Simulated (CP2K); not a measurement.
# Inner-shell spectrum of tetramethylammonium

Where do the core excitations of tetramethylammonium lie (C K edge), and which settings decide that?

Program: CP2K 2026.2. Level of theory: linear-response TDDFT with core-valence separation, all-electron GAPW. Results are calculated unless marked as measured.

Report form: the programs' logs are mostly left out.

### 1. Set-up

Bond lengths: C1–N2 1.522 Å, N2–C3 1.522 Å, N2–C4 1.522 Å, N2–C5 1.522 Å, C1–H6 1.094 Å, C1–H7 1.094 Å, C1–H8 1.094 Å, C3–H9 1.094 Å, C3–H10 1.094 Å, C3–H11 1.094 Å, C4–H12 1.094 Å, C4–H13 1.094 Å, C4–H14 1.094 Å, C5–H15 1.094 Å. Angles: C1–N2–C3 109.5°, C1–N2–C4 109.5°, C1–N2–C5 109.5°, C3–N2–C4 109.5°, C3–N2–C5 109.5°, C4–N2–C5 109.5°, N2–C1–H6 108.5°, N2–C1–H7 108.5°, N2–C1–H8 108.5°, H6–C1–H7 110.5°, H6–C1–H8 110.5°, H7–C1–H8 110.5°, N2–C3–H9 108.5°, N2–C3–H10 108.5°.

### 2. Geometry

The start structure is a rough guess, built from the bonding pattern.

File run.inp:

```
&GLOBAL
  PROJECT mol
  RUN_TYPE GEO_OPT
  PRINT_LEVEL LOW
  PREFERRED_DIAG_LIBRARY SCALAPACK
&END GLOBAL
&MOTION
  &GEO_OPT
    OPTIMIZER BFGS
    MAX_ITER 60
    MAX_FORCE 6.0E-4
    MAX_DR 6.0E-3
    RMS_DR 3.0E-3
  &END GEO_OPT
&END MOTION
&FORCE_EVAL
  &DFT
    BASIS_SET_FILE_NAME BASIS_MOLOPT_UZH
    POTENTIAL_FILE_NAME POTENTIAL_UZH
    CHARGE 1
    &MGRID
      CUTOFF 320
      REL_CUTOFF 40
    &END MGRID
    &POISSON
      PERIODIC NONE
      PSOLVER WAVELET
    &END POISSON
    &SCF
      EPS_SCF 1.0E-6
      MAX_SCF 60
    &END SCF
    &XC
      &XC_FUNCTIONAL PBE
      &END XC_FUNCTIONAL
    &END XC
  &END DFT
  &SUBSYS
    &CELL
      ABC 12 12 12
      PERIODIC NONE
    &END CELL
    &TOPOLOGY
      &CENTER_COORDINATES
      &END CENTER_COORDINATES
    &END TOPOLOGY
    &COORD
      C    -0.260600   -0.645000   -1.353700
      N    -0.000000    0.000000   -0.000000
      C     0.067700    1.511700   -0.162900
      C    -1.127700   -0.357100    0.957600
      C     1.320700   -0.509700    0.558900
      H    -1.212200   -0.267700   -1.739700
      H    -0.306100   -1.729600   -1.217700
      H     0.558400   -0.378100   -2.028100
      H     0.255300    1.957800    0.818200
      H    -0.888300    1.860000   -0.564900
      H     0.882400    1.749600   -0.853300
      H    -2.067700    0.016300    0.540600
      H    -1.161500   -1.445500    1.062600
      H    -0.924100    0.114200    1.923800
      H     1.254000   -1.596100    0.669200
      H     2.118500   -0.244600   -0.141100
      H     1.491400   -0.036400    1.530400
    &END COORD
    &KIND C
      BASIS_SET TZV2P-MOLOPT-PBE-GTH-q4
      POTENTIAL GTH-PBE-q4
    &END KIND
    &KIND N
      BASIS_SET TZV2P-MOLOPT-PBE-GTH-q5
      POTENTIAL GTH-PBE-q5
    &END KIND
    &KIND H
      BASIS_SET TZV2P-MOLOPT-PBE-GTH-q1
      POTENTIAL GTH-PBE-q1
    &END KIND
  &END SUBSYS
&END FORCE_EVAL
```

On the command line:

```console
$ OMP_NUM_THREADS=2 cp2k.psmp -i run.inp -o run.out
```

Run time: 82 s. Hardware: 2 threads of Arm Neoverse V1, shared host; peak memory 1 GiB; 2.3 min of CPU time.

The optimisation converged. Bond lengths (Å): C1–N2 1.507, N2–C3 1.509, N2–C4 1.508, N2–C5 1.509, C–H 1.095.

### 3. C K edge, PBEh(45%), aug-cc-pVDZ

One atom of each bonding pattern is excited: C1 (bonded to N and 3 H), counted 4 times.

File run.inp:

```
&GLOBAL
  PROJECT mol
  RUN_TYPE ENERGY
  PRINT_LEVEL LOW
  PREFERRED_DIAG_LIBRARY SCALAPACK
&END GLOBAL
&FORCE_EVAL
  &DFT
    BASIS_SET_FILE_NAME EMSL_BASIS_SETS
    POTENTIAL_FILE_NAME POTENTIAL
    AUTO_BASIS RI_XAS MEDIUM
    CHARGE 1
    &MGRID
      CUTOFF 300
      REL_CUTOFF 50
      NGRIDS 5
    &END MGRID
    &QS
      METHOD GAPW
    &END QS
    &POISSON
      PERIODIC NONE
      PSOLVER WAVELET
    &END POISSON
    &SCF
      SCF_GUESS ATOMIC
      EPS_SCF 1.0E-07
      MAX_SCF 60
    &END SCF
    &XC
      &XC_FUNCTIONAL
        &HYB_GGA_XC_PBEH
          _BETA 0.45
        &END HYB_GGA_XC_PBEH
      &END XC_FUNCTIONAL
      &HF
        FRACTION 0.45
        &MEMORY
          MAX_MEMORY 6000
        &END MEMORY
      &END HF
    &END XC
    &XAS_TDP
      &DONOR_STATES
        DEFINE_EXCITED BY_INDEX
        ATOM_LIST 1
        STATE_TYPES 1s
        N_SEARCH 5
        LOCALIZE
      &END DONOR_STATES
      TAMM_DANCOFF T
      N_EXCITED 30
      GRID C 150 200
      &KERNEL
        RI_REGION 3
        &XC_FUNCTIONAL
          &HYB_GGA_XC_PBEH
            _BETA 0.45
          &END HYB_GGA_XC_PBEH
        &END XC_FUNCTIONAL
        &EXACT_EXCHANGE
          FRACTION 0.45
        &END EXACT_EXCHANGE
      &END KERNEL
    &END XAS_TDP
    &LOCALIZE
    &END LOCALIZE
  &END DFT
  &SUBSYS
    &CELL
      ABC 13 13 13
      PERIODIC NONE
    &END CELL
    &TOPOLOGY
      &CENTER_COORDINATES
      &END CENTER_COORDINATES
    &END TOPOLOGY
    &COORD
      C    -0.259993   -0.639581   -1.342211
      N    -0.002764   -0.002699   -0.000991
      C     0.067412    1.496443   -0.162314
      C    -1.117595   -0.354611    0.950782
      C     1.308201   -0.504272    0.552680
      H    -1.210726   -0.265214   -1.734945
      H    -0.305632   -1.725835   -1.214417
      H     0.557702   -0.374990   -2.020683
      H     0.255875    1.949348    0.816750
      H    -0.885813    1.855057   -0.563940
      H     0.882077    1.741673   -0.851452
      H    -2.062052    0.017251    0.540441
      H    -1.157122   -1.442933    1.061660
      H    -0.917397    0.115839    1.918967
      H     1.251358   -1.591551    0.667383
      H     2.111576   -0.240825   -0.142960
      H     1.484892   -0.033102    1.525249
    &END COORD
    &KIND C
      BASIS_SET aug-cc-pVDZ
      POTENTIAL ALL
    &END KIND
    &KIND N
      BASIS_SET aug-cc-pVDZ
      POTENTIAL ALL
    &END KIND
    &KIND H
      BASIS_SET aug-cc-pVDZ
      POTENTIAL ALL
    &END KIND
  &END SUBSYS
&END FORCE_EVAL
```

The job ended after 1.7 min (2 threads; peak memory 2.5 GiB; 3.2 min of CPU time).

223 basis functions. The leading line of an atom is its first one with 35 % of the strongest within 2.5 eV of its lowest line over the strength cut. The first lines with a strength over 0.0015, states within 0.01 eV together:

```csv
atom,energy (eV),states,"strength, one atom"
"C1 (bonded to N and 3 H), 4 alike",284.64,1,0.0451
,286.07,1,0.0020
,286.39,2,0.0663
,287.46,1,0.0075
,288.55,3,0.0123
,289.46,2,0.0065
,289.56,1,0.0074
```

On this uncorrected scale the thresholds (GW2X ionisation energy less its shift, from the run below) lie at C1 292.0 eV; lines above them are discretised continuum.

Broadened with Gaussians of full width 0.5 eV, alike atoms added (oscillator strength per eV; rows of zeros left out):

```csv
E (eV),sum
284.00,0.004
284.25,0.063
284.50,0.272
284.75,0.295
285.00,0.081
285.25,0.006
285.50,0.001
285.75,0.010
286.00,0.105
286.25,0.407
286.50,0.439
286.75,0.122
287.00,0.014
287.25,0.036
287.50,0.060
287.75,0.028
288.00,0.008
288.25,0.035
288.50,0.090
288.75,0.060
289.00,0.017
289.25,0.049
289.50,0.103
289.75,0.079
290.00,0.081
290.25,0.079
290.50,0.034
290.75,0.028
291.00,0.049
291.25,0.037
```

### 4. GW2X correction, C K edge

Changed: GW2X switched on. The orbitals of the earlier run with this functional and basis are copied in, so most of the SCF is skipped.

run.inp: that of step 3 with these lines changed.

```diff
@@ -25,3 +25,3 @@
     &SCF
-      SCF_GUESS ATOMIC
+      SCF_GUESS RESTART
       EPS_SCF 1.0E-07
@@ -64,2 +64,4 @@
       &END KERNEL
+      &GW2X
+      &END GW2X
     &END XAS_TDP
```

The job ended after 36 s (2 threads; peak memory 2.6 GiB; 67 s of CPU time).

The closing ENERGY line (-212.696 Ha) differs from the SCF total energy (-213.951 Ha); it is printed after the GW2X step and isn't used here.

Against PBEh(45%) in aug-cc-pVDZ, the leading line moves by +6.48 eV, to 291.12 eV.

```csv
atom,GW2X shift (eV),core ionisation energy (eV),leading line (eV),term value (eV)
C1,6.47,298.43,291.12,7.31
```

### 5. Another functional, C K edge

Changed: functional from PBEh(45%) to PBE0.

run.inp: that of step 3 with these lines changed.

```diff
@@ -32,3 +32,2 @@
         &HYB_GGA_XC_PBEH
-          _BETA 0.45
         &END HYB_GGA_XC_PBEH
@@ -36,3 +35,3 @@
       &HF
-        FRACTION 0.45
+        FRACTION 0.25
         &MEMORY
@@ -57,3 +56,2 @@
           &HYB_GGA_XC_PBEH
-            _BETA 0.45
           &END HYB_GGA_XC_PBEH
@@ -61,3 +59,3 @@
         &EXACT_EXCHANGE
-          FRACTION 0.45
+          FRACTION 0.25
         &END EXACT_EXCHANGE
```

Wall time 97 s (2 threads); peak memory 2.5 GiB.

Against PBEh(45%) in aug-cc-pVDZ, the leading line moves by -5.90 eV, to 278.74 eV; the strength of C1's goes from 0.0451 to 0.0195. The next line of C1 over the strength cut lies 1.01 eV higher, against 1.43.

### 6. Another basis, C K edge

Changed: basis from aug-cc-pVDZ to pc-1.

run.inp: that of step 3 with these lines changed.

```diff
@@ -97,3 +97,3 @@
     &KIND C
-      BASIS_SET aug-cc-pVDZ
+      BASIS_SET pc-1
       POTENTIAL ALL
@@ -101,3 +101,3 @@
     &KIND N
-      BASIS_SET aug-cc-pVDZ
+      BASIS_SET pc-1
       POTENTIAL ALL
@@ -105,3 +105,3 @@
     &KIND H
-      BASIS_SET aug-cc-pVDZ
+      BASIS_SET pc-1
       POTENTIAL ALL
```

Run time: 30 s. Hardware: 2 threads; peak memory 1.3 GiB.

Against PBEh(45%) in aug-cc-pVDZ, the leading line moves by -0.26 eV, to 284.38 eV; the strength of C1's goes from 0.0451 to 0.0514. The next line of C1 over the strength cut lies 1.84 eV higher, against 1.43.

```csv
atom,energy (eV),states,"strength, one atom"
"C1 (bonded to N and 3 H), 4 alike",284.38,1,0.0514
,286.22,1,0.0030
,286.36,2,0.0767
,287.76,1,0.0068
```

### 7. The C K edge level by level

```csv
level,exact exchange (%),C1 (eV)
PBE0,25,278.74
PBEh(45%),45,284.64
PBEh(45%) + GW2X,45,291.12
```

Leading lines.

### 8. Results

- C 1s ionisation energy, PBEh(45%) + GW2X: C1 298.43 eV
- C K edge, leading lines, PBEh(45%) + GW2X: C1 291.12 eV

In words: At the C K edge the leading line of C1 moves from 278.7 eV (PBE0) to 284.6 eV (PBEh(45%)); with GW2X it lies at 291.1 eV (PBEh(45%)). Lines are vertical, at one geometry, with no vibrational structure. GW2X ionisation energies and lines can be off by 1 to 2 eV either way, and a good line position may hide errors that cancel. These values hold no scalar relativity, about 0.1 eV for C 1s. Rydberg lines, and the discretised continuum above threshold, depend on the basis and the box. The ion (charge +1) is isolated, with no counter-ion or solvent.

[Logs are printed without paths, hosts, clocks, repeated set-up lines and the standing remarks that a program may print on its own settings, such as how far it seeks lower states.]

[Hosts, paths, dates, database ids (printed as entryN), source tags and the programs' standing remarks are cut or masked in the printed files.]
